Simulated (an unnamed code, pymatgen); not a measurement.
## Powder indexing, worked

A single-phase powder gives the lines below with neutrons of λ = 1 Å (absorption by B left out). Its formula is Y2Si2B.

The pattern is calculated, not measured: kinematic powder neutron diffraction, constant wavelength, bound coherent scattering lengths of natural elements, Lorentz factor 1/(sin² θ cos θ), nuclear scattering alone (pymatgen; isotropic B of 1.04 Å² (Y), 1.47 Å² (Si) and 1.34 Å² (B)). Listed are lines of intensity 0.1 or more between 2° and 40°.

```tsv
2θ (°)	d (Å)	I
11.760	4.8805	3.5
17.886	3.2164	0.2
19.369	2.9723	28.2
19.697	2.9232	17.9
21.859	2.6371	48.9
23.372	2.4686	100.0
23.647	2.4403	40.3
25.741	2.2447	22.6
26.079	2.2161	29.2
26.727	2.1633	66.7
30.460	1.9034	0.1
32.621	1.7803	1.0
32.691	1.7766	2.6
32.894	1.7660	2.5
33.682	1.7258	29.0
34.271	1.6970	4.2
34.280	1.6966	5.1
35.792	1.6271	0.6
35.799	1.6268	10.7
36.781	1.5848	52.5
36.970	1.5770	8.1
39.320	1.4862	8.3
39.563	1.4774	3.4
```

**Task.** Index the lines, give the cell and say what the absences tell of the space group.

The lines index on orthorhombic axes, where 1/d² = h²/a² + k²/b² + l²/c². Least squares over the listed lines gives 1/a² = 0.083934, 1/b² = 0.029256 and 1/c² = 0.012726 Å⁻².

| 2θ (°) | 1/d² obs | hkl | 1/d² calc |
| --- | --- | --- | --- |
| 11.760 | 0.04198 | 011 | 0.04198 |
| 17.886 | 0.09666 | 101 | 0.09666 |
| 19.369 | 0.11320 | 110 | 0.11319 |
| 19.697 | 0.11702 | 020 | 0.11702 |
| 21.859 | 0.14379 | 013 | 0.14379 |
| 23.372 | 0.16410 | 112 | 0.16410 |
| 23.647 | 0.16793 | 022 | 0.16793 |
| 25.741 | 0.19847 | 103 | 0.19847 |
| 26.079 | 0.20362 | 004 | 0.20362 |
| 26.727 | 0.21368 | 121 | 0.21368 |
| 30.460 | 0.27603 | 031 | 0.27603 |
| 32.621 | 0.31549 | 123 | 0.31550 |
| 32.691 | 0.31681 | 114 | 0.31681 |
| 32.894 | 0.32065 | 024 | 0.32065 |
| 33.682 | 0.33574 | 200 | 0.33574 |
| 34.271 | 0.34723 | 130 | 0.34724 |
| 34.280 | 0.34741 | 015 | 0.34742 |
| 35.792 | 0.37771 | 211 | 0.37772 |
| 35.799 | 0.37785 | 033 | 0.37784 |
| 36.781 | 0.39814 | 132 | 0.39814 |
| 36.970 | 0.40210 | 105 | 0.40209 |
| 39.320 | 0.45276 | 220 | 0.45276 |
| 39.563 | 0.45815 | 006 | 0.45815 |

Cell: a = 3.4517 Å, b = 5.8464 Å, c = 8.8644 Å; volume 178.9 Å³. The axes may be named in another order, which changes the symbols below.

All indices obey h+k+l=2n, so the lattice is body-centred (I). The space group sets no further condition on zones or rows. Absences alone leave I222, I2_12_12_1, I2mm, Im2m, Imm2 and Immm; intensities must choose among them.

In the model, 2 formula units of Y2Si2B fill the cell, 17.9 Å³ a site, density 4.54 g/cm³.

Structure used (Y2Si2B, Immm (no. 71)):

| site | atom | x | y | z |
| --- | --- | --- | --- | --- |
| 4j | Y | 0 | 1/2 | 0.2106 |
| 4h | Si | 1/2 | 0.7669 | 0 |
| 2a | B | 0 | 0 | 0 |

A made-up structure: cell and coordinates come from a r2SCAN relaxation of a made-up starting structure.

Run times and hardware (Y2Si2B), all on 4 threads of Arm Neoverse V1, shared host:

| program | run | level | atoms | k-mesh | cutoff | wall time |
| --- | --- | --- | --- | --- | --- | --- |
| pymatgen | neutron powder pattern | – | – | – | – | 1.5 s |
| unnamed code | cell relaxation | r2SCAN | 5 | 8×8×8 | 500 eV | 70 s |

[Logs are printed without paths, hosts, clocks, repeated set-up lines and the standing remarks that a program may print on its own settings, such as how far it seeks lower states.]

[A formula made up here can match a known compound.]
